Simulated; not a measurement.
# Quasiparticle gap of HfS2 (1T monolayer)

Wanted: the gap of HfS2 (1T monolayer) with a many-body correction, and the time that it takes.

Method: PBE, then G0W0 on it, plane waves, PAW.

Report form: the programs' logs are mostly left out.

In doubt: masses and optical values from hybrid runs of this build are listed as unsure (in some of the runs), which bears on the screening that GW takes from such a start.

### 1. The starting structure

The cell holds 3 atoms: 1 Hf and 2 S. Cell: a = 3.656 Å, b = 3.656 Å, c = 29.000 Å, α = 90.0°, β = 90.0°, γ = 120.0°. Vacuum lies along c.

The structure was relaxed with PBE. The runs that relaxed it are not among those shown. Spin-orbit coupling is left out unless a step names it. The default PAW set here is soft_2. Its files were made with PBE. The Coulomb interaction is cut off across the vacuum.

### 2. The PBE band structure

Levels along a band path and on the mesh show where this functional puts the band edges.

This step: DFT, PBE, plane waves, PAW.

The input, input.yaml:

```yaml
crystal:
  lattice:
    - [3.6556486985, 0.0, 0.0]
    - [-1.8278243492, 3.1658846402, 0.0]
    - [0.0, 0.0, 29.0]
  atoms:
    - { symbol: Hf, position: [0.0, 0.0, 0.5] }
    - { symbol: S, position: [0.3333333333, 0.6666666667, 0.549798938] }
    - { symbol: S, position: [0.6666666667, 0.3333333333, 0.450201062] }
  periodic: [true, true, false]
kpoints:
  mp_grid: { grid: [6, 6, 1] }
  band_path:
    path:
      - [0, 0, 0]
      - [0.5, 0, 0]
      - [0.3333333333333, 0.3333333333333, 0]
      - [0, 0, 0]
    npoints: 10
hamiltonian:
  xc: pbe
scf:
  occupations: { method: fermi_dirac, width: 0.02 }
  n_extra_bands: 5
output:
  eigenvalues: true
  write_density: true
  write_potential: true
  elf: true
  volumetric_format: npy
```

Run with:

```sh
$ dft run input.yaml --threads 3 --pin off --max-ram 92160MiB --backend cuda --events-out ev --progress --plain --runs-dir out --devices 1 --max-vram 13GiB  # rebuilt from the run's record
```

It took 7.8 s on 1 × NVIDIA H100 80GB HBM3 (shared by 6 runs) with 3 threads of AMD EPYC 7R13 (Zen 3), shared host; peak memory 0.98 GiB.

This step gave:

```yaml
filled_bands: 19
gap: 1.316 eV
valence_top_at: Γ
conduction_bottom_at: M
least_direct_gap: 2.068 eV
cell_height: 29.00 Å
thickness_between_outer_atoms: 2.888 Å
ionisation_potential_top_face: 6.410 eV
electron_affinity_top_face: 5.094 eV
```

Over mesh and path the gap is 1.316 eV, from k = Γ to k = (0.500, 0.000, 0.000). The least direct gap found is 2.068 eV, at k = Γ. The program's warnings for this run: xc potential rough in thin density.

Electronic bands along the path, in eV, zero at the top of the highest nominally filled band:

```tsv
point	band 16	band 17	band 18	band 19	band 20	band 21	band 22	band 23
Γ	-2.60	-0.82	0.00	0.00	2.07	2.07	2.82	5.32
halfway	-2.35	-2.33	-0.88	-0.49	1.70	3.32	3.68	5.02
M	-2.37	-2.22	-1.23	-1.05	1.32	4.07	4.11	6.21
halfway	-2.35	-2.18	-1.84	-1.32	2.13	3.82	3.91	5.61
K	-3.36	-1.80	-1.80	-1.73	2.77	3.62	3.62	5.90
halfway	-2.65	-2.09	-1.52	-0.53	2.42	2.68	4.09	5.02
Γ	-2.60	-0.82	0.00	0.00	2.07	2.07	2.82	5.32
```

ELF in the ca plane at fractional y = 0.000, with atoms of Hf within 0.2 Å of it. It is the smooth field of the valence electrons, not physical close to the nuclei.

Ten even steps from '0' (0.00) to '9' (0.83), each cell a mean:
```
00000000000000000000005999820000000000000000
00000000000000000012312688412321000000000000
00000000000000001246763222246653100000000000
00000000000000002578986312489886310000000000
00000000000000013689998523689987420000000000
00000000000000013578997422689986420000000000
00000000000000001367874211368874210000000000
00000000000000000124532455224532000000000000
00000000000000000001114899711110000000000000
00000000000000000000006999820000000000000000
```
Columns run along c (16.0 Å, from fractional 0.20 to 0.75 of the cell), rows up along a (3.7 Å). Atoms in or near the plane, at fractional coordinates: Hf at (0.50, 0.00).

Electrostatic potential energy in the ca plane at fractional y = 0.000, with atoms of Hf within 0.2 Å of it. With pseudopotentials it is smooth inside the atoms' cores, unlike the true potential.

Ten even steps from '0' (-39 eV) to '9' (0 eV), each cell a mean:
```
99999999999999999999862000047999999999999999
99999999999999999999874100268999999999999999
99999999999999999999887545678999999999999999
99999999999999999999888877888899999999999999
99999999999999999998888888888899999999999999
99999999999999999998888888888899999999999999
99999999999999999999887766788999999999999999
99999999999999999999886312478999999999999999
99999999999999999999873000158999999999999999
99999999999999999999861000047999999999999999
```
Columns run along c (16.0 Å, from fractional 0.20 to 0.75 of the cell; values clipped at the 3rd and 97th percentile), rows up along a (3.7 Å). Atoms in or near the plane, at fractional coordinates: Hf at (0.50, 0.00).

### 3. The quasiparticle correction

G0W0 replaces the xc potential by a self-energy built once from the orbitals of the start. Levels are corrected in the window of bands that the input names, at points of the mesh.

This step: G0W0 on PBE, plane waves, PAW.

input.yaml, the sections that differ from step 2:

```yaml
kpoints:
  mp_grid: { grid: [6, 6, 1] }
scf:
  occupations: { method: fixed }
  convergence: { dr2_threshold: 1.0e-10 }
gw:
  n_empty_bands: 879
  ecut_chi: 110.0
  qp_bands: [v2, c2]
  qp_kpoints: band_edges
  screening: { model: contour_deformation }
# crystal, hamiltonian: as in step 2
# output: removed
```

The job ended after 91 s (1 × NVIDIA H100 80GB HBM3 (shared by 6 runs) with 3 threads; peak memory 2.9 GiB).

Numbers from this step:

* bands summed: 898
* plane waves in the screening matrix: 895
* q-points in the mesh: 36
* G0W0 gap over the corrected points: 2.573 eV
* k of the valence top: 0, 0, 0
* k of the conduction bottom: 0, -0.5, 0
* starting gap on the mesh: 1.316 eV
* Z at the valence top: 0.7263
* Z at the conduction bottom: 0.7373
* least direct G0W0 gap over the corrected points: 3.428 eV

Over all 7 irreducible mesh points the G0W0 gap is 2.573 eV, from k = Γ to k = (0.000, -0.500, 0.000). The PBE gap of this run on the mesh is 1.316 eV. The two states that bound the G0W0 gap lie that far apart at the start, so the correction of the gap is 2.573 − 1.316 = +1.257 eV.

Labels follow the order of the start: v1 is the top filled band, c1 the lowest empty one; levels that stay degenerate share a row, the window can cut a multiplet, doubted levels are not marked in this list, bands outside the window were not corrected, and the list may be a part of the corrected levels. Levels before and after the correction, in eV, zero at the valence-band top of each column:

```tsv
	conduction bottom	valence top
Kohn-Sham	1.32	0.00
G0W0	2.57	0.00
```

```tsv
	level	occupation	energy (eV)
Kohn-Sham	Γ v2-v1	2	0.000
Kohn-Sham	Γ c1-c2	0	2.068
Kohn-Sham	(0 -0.5 0) v2	2	-1.234
Kohn-Sham	(0 -0.5 0) v1	2	-1.050
Kohn-Sham	(0 -0.5 0) c1	0	1.316
Kohn-Sham	(0 -0.5 0) c2	0	4.070
G0W0	Γ v2-v1	2	0.000
G0W0	Γ c1-c2	0	3.428
G0W0	(0 -0.5 0) v2	2	-1.315
G0W0	(0 -0.5 0) v1	2	-1.131
G0W0	(0 -0.5 0) c1	0	2.573
G0W0	(0 -0.5 0) c2	0	5.495
```

The parts of the quasiparticle energy for the two states that bound the G0W0 gap, in eV on the run's own scale (QP = start + Σx + Σc − Vxc, with Σc at the quasiparticle energy):

```tsv
edge	k	band	start	Σx	Σc	Vxc	Z	QP
valence top	Γ	18	−6.410	−18.583	1.602	−16.267	0.726	−7.124
conduction bottom	(0.000, -0.500, 0.000)	20	−5.094	−10.194	−3.800	−14.538	0.737	−4.551
```

### 4. Spin-orbit coupling in PBE

This run has two-component orbitals with spin-orbit coupling.

This step: DFT, PBE with spin-orbit coupling, plane waves, PAW.

input.yaml, the sections that differ from step 3:

```yaml
kpoints:
  mp_grid: { grid: [9, 9, 1] }
  band_path:
    path:
      - [0, 0, 0]
      - [0.5, 0, 0]
      - [0.3333333333333, 0.3333333333333, 0]
      - [0, 0, 0]
    npoints: 10
scf:
  occupations: { method: fixed }
  n_extra_bands: 10
magnetization:
  noncollinear: true
  spin_orbit: true
output:
  eigenvalues: true
# crystal, hamiltonian: as in step 3
# gw: removed
```

Wall time 9.9 s (1 × NVIDIA H100 80GB HBM3 (shared by 6 runs) with 3 threads); peak memory 1.3 GiB; 15 s of CPU time.

Numbers from this step:

| Quantity | Value |
| --- | --- |
| filled bands | 38 |
| gap | 1.258 eV |
| valence top at | Γ |
| conduction bottom at | M |
| least direct gap | 1.983 eV |
| cell height | 29.00 Å |
| thickness between outer atoms | 2.888 Å |
| ionisation potential (top face) | 6.345 eV |
| electron affinity (top face) | 5.087 eV |

Over mesh and path the gap is 1.258 eV, from k = Γ to k = (0.500, 0.000, 0.000). The least direct gap found is 1.983 eV, at k = Γ. On the 9×9×1 mesh alone the same run gives 1.277 eV, so that mesh misses an edge of PBE+SOC: 1.277 − 1.258 = +0.019 eV. PBE+SOC against PBE: 1.258 − 1.316 = −0.058 eV. The runs also differ in mesh (6×6×1 and 9×9×1), so how much of this comes from spin-orbit coupling alone is not known.

### 5. Side by side

Each gap is the least one over the points named; times are wall times on shared hosts, not benchmarks. A G0W0 time includes the run's own self-consistent start. Rows marked * are further runs, not shown as steps, whose inputs differ from the G0W0 step on the same start in the columns given; solver thresholds can differ too. Symmetry makes (0.500, 0.000, 0.000) and (0.000, -0.500, 0.000) one point.

```tsv
level	mesh	files, cutoff	bands summed, screening	points	gap (eV)	valence top	conduction bottom	least direct gap (eV)	time
PBE	6×6×1	soft_2 PAW, 420 eV	-	mesh and path	1.316	Γ	(0.500, 0.000, 0.000)	2.068	7.8 s
PBE+SOC	9×9×1	soft_2 PAW, 420 eV	-	mesh and path	1.258	Γ	(0.500, 0.000, 0.000)	1.983	9.9 s
G0W0@PBE*	6×6×1	soft_2 PAW, 420 eV	163, 33 eV	all 7 irreducible mesh points	2.431	Γ	(0.000, -0.500, 0.000)	3.321	16 s
G0W0@PBE*	6×6×1	soft_2 PAW, 420 eV	427, 66 eV	all 7 irreducible mesh points	2.484	Γ	(0.000, -0.500, 0.000)	3.342	42 s
G0W0@PBE	6×6×1	soft_2 PAW, 420 eV	898, 110 eV	all 7 irreducible mesh points	2.573	Γ	(0.000, -0.500, 0.000)	3.428	91 s
G0W0@PBE*	6×6×1	soft_2 PAW, 420 eV	1634, 165 eV	all 7 irreducible mesh points	2.623	Γ	(0.000, -0.500, 0.000)	3.475	2.3 min
G0W0@PBE*	12×12×1	soft_2 PAW, 420 eV	427, 66 eV	15 of 19 irreducible mesh points	2.556	Γ	(0.000, -0.500, 0.000)	3.409	2.9 min
G0W0@PBE*	3×3×1	soft_2 PAW, 420 eV	427, 66 eV	all 3 irreducible mesh points	2.285	Γ	(0.000, 0.333, 0.000)	2.983	21 s
```

### 6. Results

```yaml
pbe_gap_over_mesh_and_path: 1.316 eV, from k = Γ to k = (0.500, 0.000, 0.000)
g0w0_pbe_gap_over_all_7_irreducible_mesh_points: 2.573 eV, from k = Γ to k = (0.000, -0.500, 0.000)
pbe_soc_gap_over_mesh_and_path: 1.258 eV
gw_settings: 6×6×1 mesh, 879 empty bands, screening to 110 eV
known_limits: finite bands, screening cutoff and k mesh; no spin-orbit coupling in G0W0; screening cutoff under 40 eV in some runs; crude mesh
```

Over all 7 irreducible mesh points the G0W0 gap is 2.573 eV, from k = Γ to k = (0.000, -0.500, 0.000). The PBE gap of this run on the mesh is 1.316 eV. The two states that bound the G0W0 gap lie that far apart at the start, so the correction of the gap is 2.573 − 1.316 = +1.257 eV. The valence state moves by −7.124 − (−6.410) = −0.714 eV and the conduction state by −4.551 − (−5.094) = +0.543 eV, on the run's own scale; with 163 bands the edge states move by −0.166 and +0.950 eV, so the split between the edges depends on the bands and cutoff. Both edges that PBE shows over mesh and path lie at k points where levels were corrected. Levels at other points were not corrected, so a lower G0W0 gap elsewhere in the zone is not ruled out. From 163 bands and 33 eV to 1634 bands and 165 eV the gap moves by 2.623 − 2.431 = +0.192 eV (rung by rung 2.431, 2.484, 2.573, 2.623 eV); bands and screening cutoff rise together, so their parts are not told apart. A line in one over the bands through the two highest rungs gives 2.623 + (2.623 − 2.573) × 898 / (1634 − 898) = 2.684 eV, and through the pair below 2.573 + (2.573 − 2.484) × 427 / (898 − 427) = 2.654 eV. From the gaps as printed the two differ by 0.030 eV, at the edge of the 0.030 eV asked, so no limit is taken and it is not known. With the 12×12×1 mesh in place of the 6×6×1 mesh and all else as in the G0W0@PBE row with 427 bands, the gap differs by 2.556 − 2.484 = +0.072 eV, and that of the start by 1.322 − 1.315 = +0.007 eV. With the 3×3×1 mesh in place of the 6×6×1 mesh and all else as in the G0W0@PBE row with 427 bands, the gap differs by 2.285 − 2.484 = −0.199 eV, and that of the start by 1.428 − 1.315 = +0.113 eV; an edge lies at another k point, so this need not be the shift of one pair of states. G0W0 on other starts in this series, not shown as steps and not all at these settings: 3.024 eV on HSE06 (6×6×1, soft_2 PAW, 427 bands, 66 eV). PBE+SOC against PBE: 1.258 − 1.316 = −0.058 eV. The runs also differ in mesh (6×6×1 and 9×9×1), so how much of this comes from spin-orbit coupling alone is not known. What spin-orbit coupling does to the G0W0 levels was not computed, so no sum with the G0W0 gap is formed. The G0W0 runs are scalar-relativistic. G0W0 is shown with one set of atomic data (soft_2 PAW), so the error from the files is not known here. A screening cutoff under 40 eV is crude: G0W0@PBE with 163 bands at 33 eV. The 3×3×1 mesh is crude for this cell: the images of its supercell lie only 11 Å apart.

[Paths, hosts, dates, memory and timing lines, banners, echoed tables and standing remarks are left out of the program output.]

[Logs are printed without paths, hosts, clocks, repeated set-up lines and the standing remarks that a program may print on its own settings, such as how far it seeks lower states.]

[Runs of the session that timed out or met a known fault of the program may be left out.]

[Cells called generated may have been cut or substituted from an entry of the Crystallography Open Database or the Materials Project.]

[Hosts, paths, dates, database ids (printed as entryN), source tags and the programs' standing remarks are cut or masked in the printed files.]
